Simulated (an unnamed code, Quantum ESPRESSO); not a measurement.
## BH3 (Pm-3m): phonons by linear response

How does BH3 (Pm-3m) vibrate, and is this structure a minimum?

Main program and level: Quantum ESPRESSO 7.5; DFT LDA, scalar-relativistic, plane waves, GBRV ultrasoft pseudopotentials.

The structure was built from a prototype and need not be the compound's stable phase.

## 1. Starting point

It takes space group Pm-3m (No. 221, cubic). Conventional cell: a = 3.298 Å, b = 3.298 Å, c = 3.298 Å, α = 90.00°, β = 90.00°, γ = 90.00°. Nearest to B lie 6 H at 1.65 Å. H has 2 B at 1.65 Å nearest. Farther neighbours are not listed.

Coordinates:

```
CELL_PARAMETERS angstrom
3.29800 0.00000 0.00000
0.00000 3.29800 0.00000
0.00000 0.00000 3.29800
ATOMIC_POSITIONS crystal
B 0.00000 0.00000 0.00000
H 0.50000 0.00000 0.00000
H 0.00000 0.50000 0.00000
H 0.00000 0.00000 0.50000
```

## 2. A probe with smearing

A cheap run with smearing and empty bands tells whether the crystal has a gap, which decides between fixed occupations and smearing later on.

Contents of probe.in:

```
&CONTROL
  calculation = 'scf'
  prefix      = 'x'
  outdir      = './tmp'
  pseudo_dir  = './pseudo'
  tprnfor     = .true.
  tstress     = .true.
  verbosity   = 'high'
/
&SYSTEM
  ibrav       = 1
  celldm(1)   = 6.23231676
  nat         = 4
  ntyp        = 2
  ecutwfc     = 40.0
  ecutrho     = 240.0
  occupations = 'smearing'
  smearing    = 'gaussian'
  degauss     = 0.01
/
&ELECTRONS
  conv_thr         = 1.0d-07
  mixing_beta      = 0.7
  electron_maxstep = 100
/
ATOMIC_SPECIES
 B      10.8100  B.upf
 H       1.0080  H.upf
ATOMIC_POSITIONS crystal
 B      0.000000000   0.000000000   0.000000000
 H      0.500000000   0.000000000   0.000000000
 H      0.000000000   0.500000000   0.000000000
 H      0.000000000   0.000000000   0.500000000
K_POINTS automatic
 6 6 6 0 0 0
```

The run is started by

```bash
$ OMP_NUM_THREADS=1 mpirun -n 4 pw.x -nk 4 -in probe.in > probe.out
```

The program printed:

```text
[banners, grids, parts of the stress and lines that vanish by symmetry left out]
Program PWSCF v.7.5
     bravais-lattice index     =            1
     lattice parameter (alat)  =       6.2323  a.u.
[...]
kinetic-energy cutoff     =      40.0000  Ry
     charge density cutoff     =     240.0000  Ry
     scf convergence threshold =      1.0E-07
[...]
Exchange-correlation=  SLA  PZ   NOGX NOGC
                           (   1   1   0   0   0   0   0)
[...]
48 Sym. Ops., with inversion, found
[...]
(     0          1          0      )
                  (     0          0          1      )
[...]
(  0.0000000  1.0000000  0.0000000 )
                  (  0.0000000  0.0000000  1.0000000 )
[...]
(     0         -1          0      )
                  (     0          0          1      )
[...]
(     1          0          0      )
[...]
( -1.0000000  0.0000000  0.0000000 )
                  (  0.0000000  1.0000000  0.0000000 )
[...]
number of k points=    20  Gaussian smearing, width (Ry)=  0.0100
[...]
End of self-consistent calculation
[...]
the Fermi energy is    -1.1775 ev
!    total energy              =      -9.60191469 Ry
[...]
convergence has been achieved in   5 iterations
[...]
atom    1 type  1   force =     0.00000000    0.00000000    0.00000000
     atom    2 type  2   force =     0.00000000    0.00000000    0.00000000
     atom    3 type  2   force =     0.00000000    0.00000000    0.00000000
     atom    4 type  2   force =     0.00000000    0.00000000    0.00000000
[...]
Total force =     0.000000     Total SCF correction =     0.000000
[...]
total   stress  (Ry/bohr**3)                   (kbar)     P=     -235.44
[...]
XML data file, charge density, pseudopotentials, collected wavefunctions

   JOB DONE.
```

Run time: 1 s. Hardware: 4 MPI ranks of Arm Neoverse V2, shared host; 3.7 s of CPU time.

This step gave:

```
volume per atom   : 8.968 Å³
pressure          : -23.54 GPa
gap on the k-mesh : 0 eV
```

No gap opens on this mesh, so smearing is kept; the start stands at -24 GPa.

## 3. Relaxing the cell and atoms

The harmonic expansion starts where the forces on the atoms vanish, and stress shifts the frequencies, so cell and atoms are relaxed with tight thresholds.

Contents of relax.in:

```
&CONTROL
  calculation   = 'vc-relax'
  prefix        = 'x'
  outdir        = './tmp'
  pseudo_dir    = './pseudo'
  tprnfor       = .true.
  tstress       = .true.
  forc_conv_thr = 2.0d-05
  etot_conv_thr = 1.0d-07
  nstep         = 40
/
&SYSTEM
  ibrav       = 1
  celldm(1)   = 6.23231676
  nat         = 4
  ntyp        = 2
  ecutwfc     = 40.0
  ecutrho     = 240.0
  occupations = 'smearing'
  smearing    = 'mv'
  degauss     = 0.02
/
&ELECTRONS
  conv_thr         = 1.0d-11
  mixing_beta      = 0.7
  electron_maxstep = 100
/
&IONS
/
&CELL
  press_conv_thr = 0.2
/
ATOMIC_SPECIES
 B      10.8100  B.upf
 H       1.0080  H.upf
ATOMIC_POSITIONS crystal
 B      0.000000000   0.000000000   0.000000000
 H      0.500000000   0.000000000   0.000000000
 H      0.000000000   0.500000000   0.000000000
 H      0.000000000   0.000000000   0.500000000
K_POINTS automatic
 10 10 10 0 0 0
```

The run is started by

```bash
$ OMP_NUM_THREADS=1 mpirun -n 4 pw.x -nk 4 -in relax.in > relax.out
```

The program printed:

```text
[banners, grids, parts of the stress and lines that vanish by symmetry left out]
[banner, memory and clock lines left out]
Program PWSCF v.7.5

[...]
kinetic-energy cutoff     =      40.0000  Ry
     charge density cutoff     =     240.0000  Ry
     scf convergence threshold =      1.0E-11
[...]
energy convergence thresh.=      1.0E-07
     force convergence thresh. =      2.0E-05
     press convergence thresh. =      2.0E-01
     Exchange-correlation=  SLA  PZ   NOGX NOGC
                           (   1   1   0   0   0   0   0)
[...]
48 Sym. Ops., with inversion, found
[...]
number of k points=    56  Marzari-Vanderbilt smearing, width (Ry)=  0.0200
[...]
End of self-consistent calculation
[...]
the Fermi energy is    -0.5395 ev
!    total energy              =      -9.59948209 Ry
[...]
convergence has been achieved in   9 iterations
[...]
atom    1 type  1   force =     0.00000000    0.00000000    0.00000000
     atom    2 type  2   force =     0.00000000    0.00000000    0.00000000
     atom    3 type  2   force =     0.00000000    0.00000000    0.00000000
     atom    4 type  2   force =     0.00000000    0.00000000    0.00000000
     Total force =     0.000000     Total SCF correction =     0.000000
[...]
total   stress  (Ry/bohr**3)                   (kbar)     P=     -234.20
[...]
number of bfgs steps    =   0
[...]
CELL_PARAMETERS (alat=  6.23231676)
[...]
ATOMIC_POSITIONS (crystal)
B                0.0000000000        0.0000000000        0.0000000000
H                0.5000000000        0.0000000000        0.0000000000
H                0.0000000000        0.5000000000        0.0000000000
H                0.0000000000        0.0000000000        0.5000000000
[...]
New effective cutoffs (rho, wfc):  260.17   43.37
[...]
End of self-consistent calculation
[...]
the Fermi energy is     0.1581 ev
!    total energy              =      -9.64225671 Ry
[...]
convergence has been achieved in   7 iterations
[...]
atom    1 type  1   force =     0.00000000    0.00000000    0.00000000
     atom    2 type  2   force =     0.00000000    0.00000000    0.00000000
     atom    3 type  2   force =     0.00000000    0.00000000    0.00000000
     atom    4 type  2   force =     0.00000000    0.00000000    0.00000000
     Total force =     0.000000     Total SCF correction =     0.000000
[...]
total   stress  (Ry/bohr**3)                   (kbar)     P=     -215.82
[...]
number of bfgs steps    =   1
[...]
WARNING: bfgs curvature condition failed, Theta= 0.942
[...]
CELL_PARAMETERS (alat=  6.23231676)
[...]
ATOMIC_POSITIONS (crystal)
[...]
New effective cutoffs (rho, wfc):  295.81   49.31
[...]
End of self-consistent calculation
[...]
the Fermi energy is     1.5117 ev
!    total energy              =      -9.68988761 Ry
[...]
convergence has been achieved in   9 iterations
[...]
atom    1 type  1   force =     0.00000000    0.00000000    0.00000000
     atom    2 type  2   force =     0.00000000    0.00000000    0.00000000
     atom    3 type  2   force =     0.00000000    0.00000000    0.00000000
     atom    4 type  2   force =     0.00000000    0.00000000    0.00000000
     Total force =     0.000000     Total SCF correction =     0.000000
[...]
convergence has been achieved in   8 iterations
[...]
Total force =     0.000000     Total SCF correction =     0.000000
[...]
total   stress  (Ry/bohr**3)                   (kbar)     P=      -22.97
[...]
number of bfgs steps    =   4
[...]
CELL_PARAMETERS (alat=  6.23231676)
[...]
ATOMIC_POSITIONS (crystal)
[...]
New effective cutoffs (rho, wfc):  335.46   55.92
[...]
the Fermi energy is     3.1470 ev
!    total energy              =      -9.70716149 Ry
[...]
convergence has been achieved in   7 iterations
[...]
Total force =     0.000000     Total SCF correction =     0.000000
[...]
total   stress  (Ry/bohr**3)                   (kbar)     P=       -2.87
[...]
number of bfgs steps    =   5
[...]
CELL_PARAMETERS (alat=  6.23231676)
[...]
ATOMIC_POSITIONS (crystal)
[...]
New effective cutoffs (rho, wfc):  336.11   56.03
[...]
the Fermi energy is     3.1757 ev
!    total energy              =      -9.70716557 Ry
[...]
convergence has been achieved in   6 iterations
[...]
Total force =     0.000000     Total SCF correction =     0.000000
[...]
total   stress  (Ry/bohr**3)                   (kbar)     P=        0.07
[...]
number of bfgs steps    =   6
[...]
small trust_radius: resetting bfgs history
[...]
CELL_PARAMETERS (alat=  6.23231676)
[...]
ATOMIC_POSITIONS (crystal)
[...]
New effective cutoffs (rho, wfc):  336.10   56.03
[...]
End of self-consistent calculation
[...]
the Fermi energy is     3.1753 ev
!    total energy              =      -9.70716557 Ry
[...]
convergence has been achieved in   4 iterations
[...]
atom    1 type  1   force =     0.00000000    0.00000000    0.00000000
     atom    2 type  2   force =     0.00000000    0.00000000    0.00000000
     atom    3 type  2   force =     0.00000000    0.00000000    0.00000000
     atom    4 type  2   force =     0.00000000    0.00000000    0.00000000
     Total force =     0.000000     Total SCF correction =     0.000000
[...]
total   stress  (Ry/bohr**3)                   (kbar)     P=        0.03
[...]
bfgs converged in   8 scf cycles and   7 bfgs steps
[...]
End of BFGS Geometry Optimization
     Final enthalpy           =      -9.7071655696 Ry
     File ./tmp/x.bfgs deleted, as requested
[...]
CELL_PARAMETERS (alat=  6.23231676)
[...]
ATOMIC_POSITIONS (crystal)
[...]
H                0.0000000000        0.5000000000        0.0000000000
H                0.0000000000        0.0000000000        0.5000000000
[...]
Final scf calculation at the relaxed structure.
[...]
kinetic-energy cutoff     =      40.0000  Ry
     charge density cutoff     =     240.0000  Ry
     scf convergence threshold =      1.0E-13
[...]
press convergence thresh. =      2.0E-01
     Exchange-correlation=  SLA  PZ   NOGX NOGC
                           (   1   1   0   0   0   0   0)
[...]
48 Sym. Ops., with inversion, found
[...]
number of k points=    56  Marzari-Vanderbilt smearing, width (Ry)=  0.0200
[...]
End of self-consistent calculation
[...]
the Fermi energy is     3.1759 ev
!    total energy              =      -9.70700574 Ry
[...]
convergence has been achieved in   8 iterations
[...]
atom    1 type  1   force =     0.00000000    0.00000000    0.00000000
     atom    2 type  2   force =     0.00000000    0.00000000    0.00000000
     atom    3 type  2   force =     0.00000000    0.00000000    0.00000000
     atom    4 type  2   force =     0.00000000    0.00000000    0.00000000
     Total force =     0.000000     Total SCF correction =     0.000000
[...]
total   stress  (Ry/bohr**3)                   (kbar)     P=        0.55
[...]
XML data file, charge density, pseudopotentials, collected wavefunctions
```

It took 7.7 s on 4 MPI ranks.

Relaxation path:

| step | energy less that of the first step (eV) | largest force (eV/Å) | pressure (GPa) | volume (Å³) |
| --- | --- | --- | --- | --- |
| 1 | 0.0000 | 0.0000 | -23.42 | 35.87 |
| 2 | -0.5820 | 0.0000 | -21.58 | 31.76 |
| 3 | -1.2300 | 0.0000 | -14.53 | 26.19 |
| 4 | -1.3749 | 0.0000 | 13.67 | 19.33 |
| 5 | -1.4614 | 0.0000 | -2.30 | 22.14 |
| 6 | -1.4651 | 0.0000 | -0.29 | 21.69 |
| 7 | -1.4651 | 0.0000 | 0.01 | 21.63 |
| 8 | -1.4651 | 0.0000 | 0.00 | 21.63 |
| 9 | -1.4629 | 0.0000 | 0.06 | 21.63 |

| cell as run | before | after | change |
| --- | --- | --- | --- |
| a (Å) | 3.298 | 2.786 | -15.5 % |
| b (Å) | 3.298 | 2.786 | -15.5 % |
| c (Å) | 3.298 | 2.786 | -15.5 % |
| volume (Å³/atom) | 8.97 | 5.41 | -39.7 % |

The relaxed structure:

```cif
data_structure
_symmetry_space_group_name_H-M 'P 1'
_symmetry_Int_Tables_number 1
_cell_length_a 2.7861
_cell_length_b 2.7861
_cell_length_c 2.7861
_cell_angle_alpha 90.000
_cell_angle_beta 90.000
_cell_angle_gamma 90.000
_cell_volume 21.63
loop_
_atom_site_label
_atom_site_type_symbol
_atom_site_fract_x
_atom_site_fract_y
_atom_site_fract_z
_atom_site_occupancy
B1 B 0.00000 0.00000 0.00000 1
H2 H 0.50000 0.00000 0.00000 1
H3 H 0.00000 0.50000 0.00000 1
H4 H 0.00000 0.00000 0.50000 1
```

The last row of the table of steps is pw.x's closing run on a basis chosen anew for the final cell, so its energy can jump.

This step gave:

```yaml
volume_per_atom: 5.407 Å³
pressure: 0.05500 GPa
```

The volume changes by -39.7 % from the cell with which this run began.

## 4. Self-consistent run for the response

The response is built on this ground state, so it is converged far tighter than an energy would need. Smearing stays on, as the first look found no gap above 0.3 eV.

Contents of scf.in:

```
&CONTROL
  calculation = 'scf'
  prefix      = 'x'
  outdir      = './tmp'
  pseudo_dir  = './pseudo'
  tprnfor     = .true.
  tstress     = .true.
/
&SYSTEM
  ibrav       = 1
  celldm(1)   = 5.26500726
  nat         = 4
  ntyp        = 2
  ecutwfc     = 40.0
  ecutrho     = 240.0
  occupations = 'smearing'
  smearing    = 'mv'
  degauss     = 0.02
/
&ELECTRONS
  conv_thr         = 1.0d-12
  mixing_beta      = 0.7
  electron_maxstep = 100
/
ATOMIC_SPECIES
 B      10.8100  B.upf
 H       1.0080  H.upf
ATOMIC_POSITIONS crystal
 B      0.000000000   0.000000000   0.000000000
 H      0.500000000   0.000000000   0.000000000
 H      0.000000000   0.500000000   0.000000000
 H      0.000000000   0.000000000   0.500000000
K_POINTS automatic
 12 12 12 0 0 0
```

The run is started by

```bash
$ OMP_NUM_THREADS=1 mpirun -n 4 pw.x -nk 4 -in scf.in > scf.out
```

The program printed:

```text
[banners, grids, parts of the stress and lines that vanish by symmetry left out]
[banner, memory and clock lines left out]
Program PWSCF v.7.5

[...]
kinetic-energy cutoff     =      40.0000  Ry
     charge density cutoff     =     240.0000  Ry
     scf convergence threshold =      1.0E-12
[...]
Exchange-correlation=  SLA  PZ   NOGX NOGC
                           (   1   1   0   0   0   0   0)
[...]
48 Sym. Ops., with inversion, found
[...]
number of k points=    84  Marzari-Vanderbilt smearing, width (Ry)=  0.0200
[...]
End of self-consistent calculation
[...]
the Fermi energy is     3.4011 ev
!    total energy              =      -9.70797390 Ry
[...]
convergence has been achieved in   8 iterations
[...]
atom    1 type  1   force =     0.00000000    0.00000000    0.00000000
     atom    2 type  2   force =     0.00000000    0.00000000    0.00000000
     atom    3 type  2   force =     0.00000000    0.00000000    0.00000000
     atom    4 type  2   force =     0.00000000    0.00000000    0.00000000
     Total force =     0.000000     Total SCF correction =     0.000000
[...]
total   stress  (Ry/bohr**3)                   (kbar)     P=       -1.90
[...]
XML data file, charge density, pseudopotentials, collected wavefunctions
```

Wall time 1.7 s (4 MPI ranks).

Read from the output:

- pressure: -0.1900 GPa

The cell stands at -0.19 GPa, close enough for phonons.

(Continued in part 2 of 4.)

[Host names and launcher messages were left out of these logs when they were recorded.]

[Logs are printed without paths, hosts, clocks, repeated set-up lines and the standing remarks that a program may print on its own settings, such as how far it seeks lower states.]

[Hosts, paths, dates, database ids (printed as entryN), source tags and the programs' standing remarks are cut or masked in the printed files.]
